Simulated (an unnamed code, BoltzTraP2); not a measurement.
# Carriers in KRbBr2 (invented, CuAu-ordered zincblende type)

How do electrons and holes move in KRbBr2 (invented, CuAu-ordered zincblende type)? Find the band edges, their curvature and the transport coefficients against doping.

Main program and level: unnamed code; DFT PBEsol, scalar-relativistic, plane waves, PAW.

### Step 1. The starting structure

Symmetry: P-4m2, No. 115, tetragonal system. The conventional cell has a = 5.332 Å, b = 5.332 Å, c = 7.540 Å, α = 90.00°, β = 90.00°, γ = 90.00°. K has 4 Br at 3.26 Å nearest. Rb has 4 Br at 3.26 Å nearest. Nearest to Br lie 2 K at 3.26 Å and 2 Rb at 3.26 Å. Farther neighbours and most contacts between anions are not listed.

### Step 2. A first look on a coarse mesh

A cheap first run: it tells metal from semiconductor and sets the mesh and the occupations of what follows.

The input, input.yaml:

```yaml
crystal:
  lattice:
    - [5.33172, 0.0, 0.0]
    - [0.0, 5.33172, 0.0]
    - [0.0, 0.0, 7.54019]
  atoms:
    - { symbol: K, position: [0.0, 0.0, 0.0] }
    - { symbol: Rb, position: [0.5, 0.5, 0.5] }
    - { symbol: Br, position: [0.0, 0.5, 0.25] }
    - { symbol: Br, position: [0.5, 0.0, 0.75] }
kpoints:
  mp_grid: { grid: [4, 4, 4] }
hamiltonian:
  xc: pbesol
scf:
  occupations: { method: gaussian, width: 0.1 }
output:
  forces: true
  stress: true
  eigenvalues: true
```

Run with:

```bash
$ dft run input.yaml --threads 2 --pin off --max-ram 5120MiB --backend cpu --events-out ev --progress --plain --runs-dir out
```

Numbers of over 12 decimals in the logs are rounded to 6 here.

Output:

```text
Engine: dft, aarch64-unknown-linux-gnu
Pseudopotentials: kind: paw
Pseudopotential: K, paw, valence charge 9, recommended cutoff 420 eV (normal), K.paw
Pseudopotential: Rb, paw, valence charge 9, recommended cutoff 420 eV (normal), Rb.paw
Pseudopotential: Br, paw, valence charge 7, recommended cutoff 420 eV (normal), Br.paw
Functional definition: PBEsol
  exchange = pbesol_x
  correlation = pbesol_c
Crystal: 4 atoms, lattice volume = 214.347 Å³
Basis set: ecut = 420 eV, 4185 PW (Γ), exchange–correlation on 72×72×108 points (8 copies of the dense FFT grid, shifted against one another)
Bands: 20, of which v1, the nominal top of the filled ones, is band 16 counted from 1 (15 counted from 0)
Symmetry: 8 space group operations
Space group: P-4m2 (ITA 115), of the structure as read, at distance tolerance 6.0e-5 Å
k-points: 18 of 64 (time reversal used)
Non-local potential: K, projectors of the file, l = 0: 3, l = 1: 2, l = 2: 2
Non-local potential: Rb, projectors of the file, l = 0: 3, l = 1: 2, l = 2: 2
Non-local potential: Br, projectors of the file, l = 0: 2, l = 1: 2, l = 2: 2
PAW form: soft (Blöchl's): semilocal exchange-correlation on the pseudo side does not see the compensation charge
PAW frozen core: K, regenerated for the run's functional, and the local potential with it (the file was generated under x = pbe(κ = 0.804, μ = 0.219515), c = pbe(β = 0.066725))
PAW frozen core: Rb, regenerated for the run's functional, and the local potential with it (the file was generated under x = pbe(κ = 0.804, μ = 0.219515), c = pbe(β = 0.066725))
PAW frozen core: Br, regenerated for the run's functional, and the local potential with it (the file was generated under x = pbe(κ = 0.804, μ = 0.219515), c = pbe(β = 0.066725))
PAW one-centre angular grid: K, 110 points (default); XC on 64 Gauss nodes
PAW one-centre angular grid: Rb, 110 points (default); XC on 64 Gauss nodes
PAW one-centre angular grid: Br, 110 points (default); XC on 64 Gauss nodes
Initial density: superposition of atomic densities (neutral atoms: chi_scale 0, normalization atom), corrected by the library's trained network
Initial wavefunctions: pseudopotential atomic-orbital guess
Functional: x = pbesol(κ = 0.804, μ = 0.123457), c = pbesol(β = 0.046)
SCF iter   1: F=—  HF=-10212.449042 eV  |F-HF|=—  |Δ(HF+E_count)|=         —  Δρ=1.04e-3  dr2=1.43e-3  ethr=1.77e-3  ⟨swp⟩=7.8  Hψ=2046  notcnv=0
preconditioner: auto → Resta (q_TF=auto, 1.987 Å⁻¹)  ε∞=2.1  [insulator: Δε(μ)=4.141 eV  Ē_g=12.564 eV  σ=0.100 eV  W_gap=1.00  n_scr=28 (ndim 8)  ℏωp=13.4 eV  f_vac=0.302  D(μ)=0.00/eV (n_scr^D=0)  ε∞_Penn≈2.1]
SCF iter   2: F=—  HF=-10212.448654 eV  |F-HF|=—  |Δ(HF+E_count)|=   3.88e-4  Δρ=4.99e-4  dr2=3.29e-4  ethr=4.48e-6  ⟨swp⟩=3.0  Hψ=844  notcnv=0
SCF iter   3: F=—  HF=-10212.448880 eV  |F-HF|=—  |Δ(HF+E_count)|=   2.26e-4  Δρ=9.97e-5  dr2=1.64e-5  ethr=1.03e-6  ⟨swp⟩=2.1  Hψ=478  notcnv=0
SCF iter   4: F=—  HF=-10212.449005 eV  |F-HF|=—  |Δ(HF+E_count)|=   1.25e-4  Δρ=1.84e-5  dr2=1.03e-6  ethr=5.13e-8  ⟨swp⟩=2.1  Hψ=599  notcnv=0
SCF iter   5: F=—  HF=-10212.449009 eV  |F-HF|=—  |Δ(HF+E_count)|=   3.83e-6  Δρ=6.98e-6  dr2=1.38e-7  ethr=3.23e-9  ⟨swp⟩=2.1  Hψ=518  notcnv=0
SCF iter   6: F=-10212.449010 eV  HF=-10212.449010 eV  |F-HF|=1.82e-8  |Δ(HF+E_count)|=   8.62e-7  Δρ=1.10e-6  dr2=2.81e-9  ethr=3.13e-10  ⟨swp⟩=8.8  Hψ=1983  notcnv=0
SCF 1 converged in 6 iterations: F = -10212.449010 eV  dr2 = 2.81e-9
  greatest PAW one-centre occupation: 0.986 electrons in one spin orbital (limit 2), on the K atom at site 0 (counted from 0), in its partial waves of l = 0
SCF converged after 6 iterations
Free energy (F): -10212.449010 eV
Harris-Foulkes:  -10212.449010 eV  (|F-HF|=1.82e-8)
Internal energy: -10212.449010 eV  (E = F + TS)
E sigma→0 (E₀):  -10212.449010 eV
Fermi energy:    1.048408 eV
--- Per-component energies (eV) ---
  E_band       = -307.527399
  E_kinetic    = 714.564910
  E_local      = -2052.036919  (includes V_loc(G=0)·N_el)
  E_nonlocal   = 329.158992
  E_hartree    = 650.156248
  E_xc         = -786.966648
  E_vxc        = -508.948184  (∫ρ·V_xc dr)
  E_paw        = -7736.522359  (= ΣΔE_a)
  E_vpaw       = -90.579149  (= ΣTr[D̂ρ^β])
  E_aug_tail   = -0.000005  (compensation charges beyond the density's cutoff)
  E_ewald      = -1331.219326
  E_core_change = 0.416097  (= ΣΔE_core)
  E_smearing   = -0.000000  (= −TS)
  E_closure    = 0.000000  (closes the sum)
  Σ components = -10212.449010   (vs F -10212.449010, Δ=0.00e0)
--- Forces (eV/Å), atoms counted from 1 ---
  atom   1  K     -0.00000000     0.00000000     0.00000000
  atom   2  Rb    -0.00000000     0.00000000     0.00000000
  atom   3  Br    -0.00000000     0.00000000    -0.19327908
  atom   4  Br    -0.00000000     0.00000000     0.19327908
  max |Σ_I F_I| component: 2.78e-17 eV/Å
--- Stress (GPa, compression-positive) ---
       -0.171992       0.000000      -0.000000
        0.000000      -0.171992       0.000000
        0.000000       0.000000      -0.172142
  P = ⅓ Tr σ = -0.1720 GPa (-1.720 kbar)
--- Band table (eV; the first three rows and the last of 18) ---
  k-point 0: bands = [... 12 lower, -1.1573, -1.1509, -1.0837, -1.0837, 3.1204, 4.9758, 5.8709, 7.2922]
  k-point 1: bands = [... 12 lower, -1.1607, -1.1607, -1.0815, -1.0815, 3.4398, 4.9331, 5.8058, 6.7541]
  k-point 2: bands = [... 12 lower, -1.1640, -1.1640, -1.0794, -1.0794, 4.2343, 4.2568, 6.0104, 6.0480]
  k-point 17: bands = [... 12 lower, -1.3270, -1.1824, -1.0937, -1.0937, 5.1624, 5.1624, 5.8363, 5.9219]
```

It took 3.1 s on 2 threads of Arm Neoverse V1, shared host; peak memory 0.38 GiB.

A gap read on the k-mesh alone can miss the band edges.

This step gave:

```
free energy                         : -10212.4490 eV
pressure                            : -0.1720 GPa
energy per atom                     : -2553.1123 eV
volume per atom                     : 53.59 Å³
VBM k                               : -0.5, -0.5, 0
CBM k                               : 0, 0, 0
gap on the ground-state mesh        : 4.144 eV
direct gap on the ground-state mesh : 4.204 eV
```

Force by atom:

```tsv
atom	x (eV/Å)	y (eV/Å)	z (eV/Å)	size
K1	0.000	0.000	0.000	0.000
Rb2	0.000	0.000	0.000	0.000
Br3	0.000	0.000	-0.193	0.193
Br4	0.000	0.000	0.193	0.193
```

The cell starts near rest (-0.2 GPa), and the mesh shows a gap of 4.14 eV.

### Step 3. Relaxing the structure

Band edges move by tens of meV for each per cent of volume, so cell and ions are relaxed before anything is read from the bands.

input.yaml, the sections that differ from step 2:

```yaml
scf:
  occupations: { method: gaussian, width: 0.02 }
output:
  forces: true
  stress: true
  eigenvalues: true
  write_density: true
  write_potential: true
  elf: true
  volumetric_format: npy
relax:
  adjacent_minimum: "off"
  f_tol: 0.005
  max_steps: 80
  cell: { stress_tol: 0.05 }
# crystal, kpoints, hamiltonian: as in step 2
```

Output:

```text
[...]
Crystal: 4 atoms, lattice volume = 214.347 Å³
Basis set: ecut = 420 eV, 4185 PW (Γ), exchange–correlation on 72×72×108 points (8 copies of the dense FFT grid, shifted against one another)
Bands: 20, of which v1, the nominal top of the filled ones, is band 16 counted from 1 (15 counted from 0)
Symmetry: 8 space group operations
[...]
k-points: 18 of 64 (time reversal used)
[...]
SCF iter   1: F=—  HF=-10212.449016 eV  |F-HF|=—  |Δ(HF+E_count)|=         —  Δρ=1.04e-3  dr2=1.43e-3  ethr=1.77e-3  ⟨swp⟩=9.1  Hψ=2215  notcnv=0
[...]
SCF iter   6: F=-10212.449010 eV  HF=-10212.449010 eV  |F-HF|=1.82e-8  |Δ(HF+E_count)|=   9.05e-7  Δρ=1.14e-6  dr2=2.85e-9  ethr=3.13e-10  ⟨swp⟩=12.9  Hψ=3085  notcnv=0
SCF 1 converged in 6 iterations: F = -10212.449010 eV  dr2 = 2.85e-9
[...]
relax step   1: F+E_penalty+E_count = -10212.44900992 eV  Δ(F+E_penalty+E_count) = +0.000e0 eV  max|allowed force component| = 1.933e-1 eV/Å  Δτ_max = 0.0000 Å  P = -0.172 GPa  Ω = 214.347 Å³  (6 SCF iters, dr2 threshold 1.00e-7 eV, accepted)
Crystal: 4 atoms, lattice volume = 212.666 Å³
Basis set: ecut = 420 eV, 4153 PW (Γ), exchange–correlation on 72×72×108 points (8 copies of the dense FFT grid, shifted against one another)
[...]
iter 1 solved again at ethr=7.24e-6 eV; its pass at ethr=3.10e-3 eV (dr2=2.32e-3 eV) is discarded
[...]
SCF iter   5: F=-10212.467993 eV  HF=-10212.467993 eV  |F-HF|=1.99e-7  |Δ(HF+E_count)|=   1.76e-6  Δρ=5.69e-6  dr2=8.64e-8  ethr=1.25e-9  ⟨swp⟩=13.1  Hψ=3297  notcnv=0
SCF 2 converged in 5 iterations: F = -10212.467993 eV  dr2 = 8.64e-8
relax step   2: F+E_penalty+E_count = -10212.46799281 eV  Δ(F+E_penalty+E_count) = -1.898e-2 eV  max|allowed force component| = 7.582e-2 eV/Å  Δτ_max = 0.0640 Å  P = -0.148 GPa  Ω = 212.666 Å³  energy of the carried Pulay correction = +5.222e-5 eV  (5 SCF iters, dr2 threshold 4.00e-7 eV, accepted)
Crystal: 4 atoms, lattice volume = 209.722 Å³
Basis set: ecut = 420 eV, 4129 PW (Γ), exchange–correlation on 72×72×108 points (8 copies of the dense FFT grid, shifted against one another)
[...]
SCF iter   5: F=-10212.472942 eV  HF=-10212.472941 eV  |F-HF|=1.28e-7  |Δ(HF+E_count)|=   1.98e-6  Δρ=4.93e-6  dr2=6.40e-8  ethr=1.12e-9  ⟨swp⟩=13.3  Hψ=3278  notcnv=0
SCF 3 converged in 5 iterations: F = -10212.472942 eV  dr2 = 6.40e-8
[...]
relax step   3: F+E_penalty+E_count = -10212.47294160 eV  Δ(F+E_penalty+E_count) = -4.949e-3 eV  max|allowed force component| = 9.198e-3 eV/Å  Δτ_max = 0.0458 Å  P = -0.041 GPa  Ω = 209.722 Å³  energy of the carried Pulay correction = +1.447e-4 eV  (5 SCF iters, dr2 threshold 3.59e-7 eV, accepted)
[...]
relax step   4: F+E_penalty+E_count = -10212.47308379 eV  Δ(F+E_penalty+E_count) = -1.422e-4 eV  max|allowed force component| = 3.790e-3 eV/Å  Δτ_max = 0.0025 Å  P = -0.019 GPa  Ω = 209.225 Å³  energy of the carried Pulay correction = +1.605e-4 eV  (5 SCF iters, dr2 threshold 5.29e-9 eV, accepted)
[...]
SCF iter   4: F=-10212.472900 eV  HF=-10212.472900 eV  |F-HF|=8.55e-11  |Δ(HF+E_count)|=  2.07e-10  Δρ=1.09e-7  dr2=2.02e-11  ethr=1.00e-12  ⟨swp⟩=8.6  Hψ=2200  notcnv=0
SCF 5 converged in 4 iterations: F = -10212.472900 eV  dr2 = 2.02e-11
relax step   5: F+E_penalty+E_count = -10212.47290040 eV  Δ(F+E_penalty+E_count) = +1.834e-4 eV  max|allowed force component| = 3.789e-3 eV/Å  Δτ_max = 0.0000 Å  P = -0.018 GPa  Ω = 209.225 Å³  stress off target by 2.22e-2 GPa  SCF on the basis re-selected at this cell (its energy is not comparable with the rows above)  (4 SCF iters)
basis re-selected at this cell: Δ(F+E_penalty+E_count) = +1.834e-4 eV, ΔP = +0.000 GPa vs the last step (what re-selecting the basis moved, of the pressure what is left beyond the Pulay correction that the steps carried, after the strain that the cell walked since its last selection, with what the two solves' SCF thresholds leave and, on support functions, any second-order correction that the steps lacked; it is no m [...]
WARN: The input density's exchange-correlation potential varies sharply where the density is thin. Do not read a vacuum level from v_tot or v_xc, or from such a field of the output density. On a cell that repeats whose density bears no net charge and no dipole along the vacuum's axis use v_es (v_loc + v_h of the components); under efield.dipole_correction with no amplitude use v_es + v_field, which holds any external [...]
SCF converged after 4 iterations
Free energy (F): -10212.472900 eV
[...]
Internal energy: -10212.472900 eV  (E = F + TS)
E sigma→0 (E₀):  -10212.472900 eV
Fermi energy:    1.173823 eV
[...]
--- Forces (eV/Å), atoms counted from 1 ---
  atom   1  K      0.00000000     0.00000000     0.00000000
  atom   2  Rb     0.00000000     0.00000000     0.00000000
  atom   3  Br    -0.00000000     0.00000000     0.00378866
  atom   4  Br    -0.00000000     0.00000000    -0.00378866
  max |Σ_I F_I| component: 1.41e-17 eV/Å
--- Stress (GPa, compression-positive) ---
       -0.016017      -0.000000       0.000000
       -0.000000      -0.016017       0.000000
        0.000000       0.000000      -0.022166
  P = ⅓ Tr σ = -0.0181 GPa (-0.181 kbar)
--- Band table (eV; the first three rows and the last of 18) ---
  k-point 0: bands = [... 12 lower, -1.0591, -1.0426, -0.9777, -0.9777, 3.2546, 5.0869, 5.9777, 7.4018]
  k-point 1: bands = [... 12 lower, -1.0635, -1.0635, -0.9746, -0.9746, 3.5822, 5.0694, 5.9104, 6.9132]
  k-point 2: bands = [... 12 lower, -1.0675, -1.0675, -0.9718, -0.9718, 4.3394, 4.4718, 6.0511, 6.2329]
  k-point 17: bands = [... 12 lower, -1.1994, -1.1183, -0.9901, -0.9901, 5.2855, 5.2855, 5.7780, 6.2523]
--- Relaxed structure (4 steps of the walk, 4 accepted, 1 SCFs on fresh bases) ---
  F+E_penalty+E_count = -10212.47290040 eV   max|allowed force component| = 3.789e-3 eV/Å   (the final SCF, on the basis selected at the relaxed cell)
  cell:  # Å, volume = 209.2254 Å³
    - [5.287877, 0, 0]
    - [0, 5.287877, 0.0]
    - [0, 0.0, 7.482586]
  atoms:
    - { symbol: K, position: [0, 0, 0] }
    - { symbol: Rb, position: [0.5, 0.5, 0.500000] }
    - { symbol: Br, position: [0, 0.5, 0.235774] }
    - { symbol: Br, position: [0.5, 0, 0.764226] }
```

Wall time 20 s (2 threads); peak memory 0.42 GiB.

Relaxation path:

```tsv
step	energy less that of the first step (eV)	largest force component (eV/Å)	pressure (GPa)	volume (Å³)
1	0.0000	0.1933	-0.17	214.35
2	-0.0190	0.0758	-0.15	212.67
3	-0.0239	0.0092	-0.04	209.72
4	-0.0241	0.0038	-0.02	209.23
5*	-0.0239	0.0038	-0.02	209.23
```

Relaxation steps marked * repeat the geometry before them on a plane-wave basis chosen anew for their cell, so energy and pressure can jump there.

The run keeps the 8 symmetry operations that it works with, so distortions that break them were not tested.

```tsv
conventional cell, symmetrised	before	after	change
a (Å)	5.332	5.288	-0.8 %
b (Å)	5.332	5.288	-0.8 %
c (Å)	7.540	7.483	-0.8 %
volume (Å³/atom)	53.59	52.31	-2.4 %
```

The atoms that moved most (Å, as changes of fractional coordinates times the final cell):

```tsv
atom	dx	dy	dz	length
Br3	0.000	0.000	-0.106	0.106
Br4	0.000	0.000	0.106	0.106
```

The relaxed structure:

```cif
data_structure
_symmetry_space_group_name_H-M 'P 1'
_symmetry_Int_Tables_number 1
_cell_length_a 5.2879
_cell_length_b 5.2879
_cell_length_c 7.4826
_cell_angle_alpha 90.000
_cell_angle_beta 90.000
_cell_angle_gamma 90.000
_cell_volume 209.23
loop_
_atom_site_label
_atom_site_type_symbol
_atom_site_fract_x
_atom_site_fract_y
_atom_site_fract_z
_atom_site_occupancy
K1 K 0.00000 0.00000 0.00000 1
Rb2 Rb 0.50000 0.50000 0.50000 1
Br3 Br 0.00000 0.50000 0.23577 1
Br4 Br 0.50000 0.00000 0.76423 1
```

Numbers from this step:

```
free energy                         : -10212.4729 eV
pressure                            : -0.01807 GPa
energy per atom                     : -2553.1182 eV
volume per atom                     : 52.31 Å³
gap on the ground-state mesh        : 4.162 eV
direct gap on the ground-state mesh : 4.232 eV
```

ELF in the ac plane at fractional y = 0.000, with atoms of K and Br within 0.2 Å of it. It is the smooth field of the valence electrons, not physical close to the nuclei.

Ten even steps from '0' (0.00) to '9' (0.87), each cell a mean:
```
899303787611699
996127999851389
852169999983137
210389734996101
001699300798400
003799512898510
003689988997520
002578999986410
001357888764200
000134566542000
000001222210000
000000000000000
000000000000000
000000000000000
000000000000000
000000000000000
000000000000000
542000000000135
997200000001489
999500121002799
799500354202798
```
Columns run along a (5.3 Å), rows up along c (7.5 Å). Atoms in or near the plane, at fractional coordinates: K at (0.00, 0.00), Br at (0.50, 0.76).

Electrostatic potential energy in the ac plane at fractional y = 0.000, with atoms of K and Br within 0.2 Å of it. With pseudopotentials it is smooth inside the atoms' cores, unlike the true potential.

Ten even steps from '0' (-53 eV) to '9' (6 eV), each cell a mean:
```
026899999999841
357999999999874
789998644799988
999996100389999
999994000179999
999995000189999
999998422699999
999999888999999
999999999999999
999999999999999
999999999999999
999999999999999
999999999999999
999999999999999
999999999999999
999999999999999
999999999999999
889999999999998
578999999999976
136899999999852
015899999999730
```
Columns run along a (5.3 Å; values clipped at the 3rd and 97th percentile), rows up along c (7.5 Å). Atoms in or near the plane, at fractional coordinates: K at (0.00, 0.00), Br at (0.50, 0.76).

Valence density in the ac plane at fractional y = 0.000, with atoms of K and Br within 0.2 Å of it. It is the smooth field of the valence electrons, not physical close to the nuclei.

Ten steps, logarithmic in the rise over the least value, from '0' (0.0 e/Å³) to '9' (4.2 e/Å³), each cell a mean:
```
997322222212589
875323455432468
543235666643235
221246766753212
001246645764210
001246766753200
001235677643100
000124555432100
000012333321000
000001111110000
000000000000000
000000000000000
000000000000000
000000000000000
000000000000000
000000000000000
110000000000001
432000000000123
764200000001357
986310000001479
997411111112589
```
Columns run along a (5.3 Å), rows up along c (7.5 Å). Atoms in or near the plane, at fractional coordinates: K at (0.00, 0.00), Br at (0.50, 0.76).

### Step 4. Tighter thresholds

The runs that follow take small differences, which need a base closer to rest than an ordinary relaxation gives.

The input, input.yaml:

```yaml
crystal:
  lattice:
    - [5.2878772773, 0.0, 0.0]
    - [0.0, 5.2878772773, 0.0]
    - [0.0, 0.0, 7.4825860756]
  atoms:
    - { symbol: K, position: [0.0, 0.0, 0.0] }
    - { symbol: Rb, position: [0.5, 0.5, 0.5] }
    - { symbol: Br, position: [0.0, 0.5, 0.2357743354] }
    - { symbol: Br, position: [0.5, 0.0, 0.7642256646] }
kpoints:
  mp_grid: { grid: [4, 4, 4] }
hamiltonian:
  xc: pbesol
scf:
  occupations: { method: fixed }
output:
  forces: true
  stress: true
  eigenvalues: true
relax:
  adjacent_minimum: "off"
  f_tol: 0.001
  max_steps: 60
  cell: { stress_tol: 0.01 }
```

Output:

```text
[...]
Crystal: 4 atoms, lattice volume = 209.225 Å³
Basis set: ecut = 420 eV, 4129 PW (Γ), exchange–correlation on 72×72×108 points (8 copies of the dense FFT grid, shifted against one another)
Bands: 20, of which v1, the nominal top of the filled ones, is band 16 counted from 1 (15 counted from 0)
Symmetry: 8 space group operations
[...]
k-points: 18 of 64 (time reversal used)
[...]
--- Relaxed structure (3 steps of the walk, 3 accepted, 1 SCFs on fresh bases) ---
[...]
cell:  # Å, volume = 208.8414 Å³
    - [5.285544, 0.0, 0]
    - [0.0, 5.285544, 0.0]
    - [0, 0.0, 7.475445]
  atoms:
    - { symbol: K, position: [0, 0.0, 0] }
    - { symbol: Rb, position: [0.5, 0.5, 0.5] }
    - { symbol: Br, position: [0, 0.5, 0.236023] }
    - { symbol: Br, position: [0.5, 0.0, 0.763977] }
[key lines of the parts left out:]
SCF converged after 5 iterations
Free energy (F): -10212.472929 eV
Fermi energy:    -0.898587 eV
P = ⅓ Tr σ = -0.0003 GPa (-0.003 kbar)
```

Wall time 15 s (2 threads); peak memory 0.42 GiB; 30 s of CPU time.

Little changed from the start: no atom moved by 0.005 Å and no cell edge by 0.1 %.

This step gave:

| Quantity | Value |
| --- | --- |
| pressure | -2.68e-4 GPa |
| volume per atom | 52.21 Å³ |
| gap on the ground-state mesh | 4.164 eV |
| direct gap on the ground-state mesh | 4.235 eV |

(Part 1 of 3 ends here.)

[Launcher and loader lines and one remark on files are left out of these logs.]

[Logs are printed without paths, hosts, clocks, repeated set-up lines and the standing remarks that a program may print on its own settings, such as how far it seeks lower states.]

[Hosts, paths, dates, database ids (printed as entryN), source tags and the programs' standing remarks are cut or masked in the printed files.]
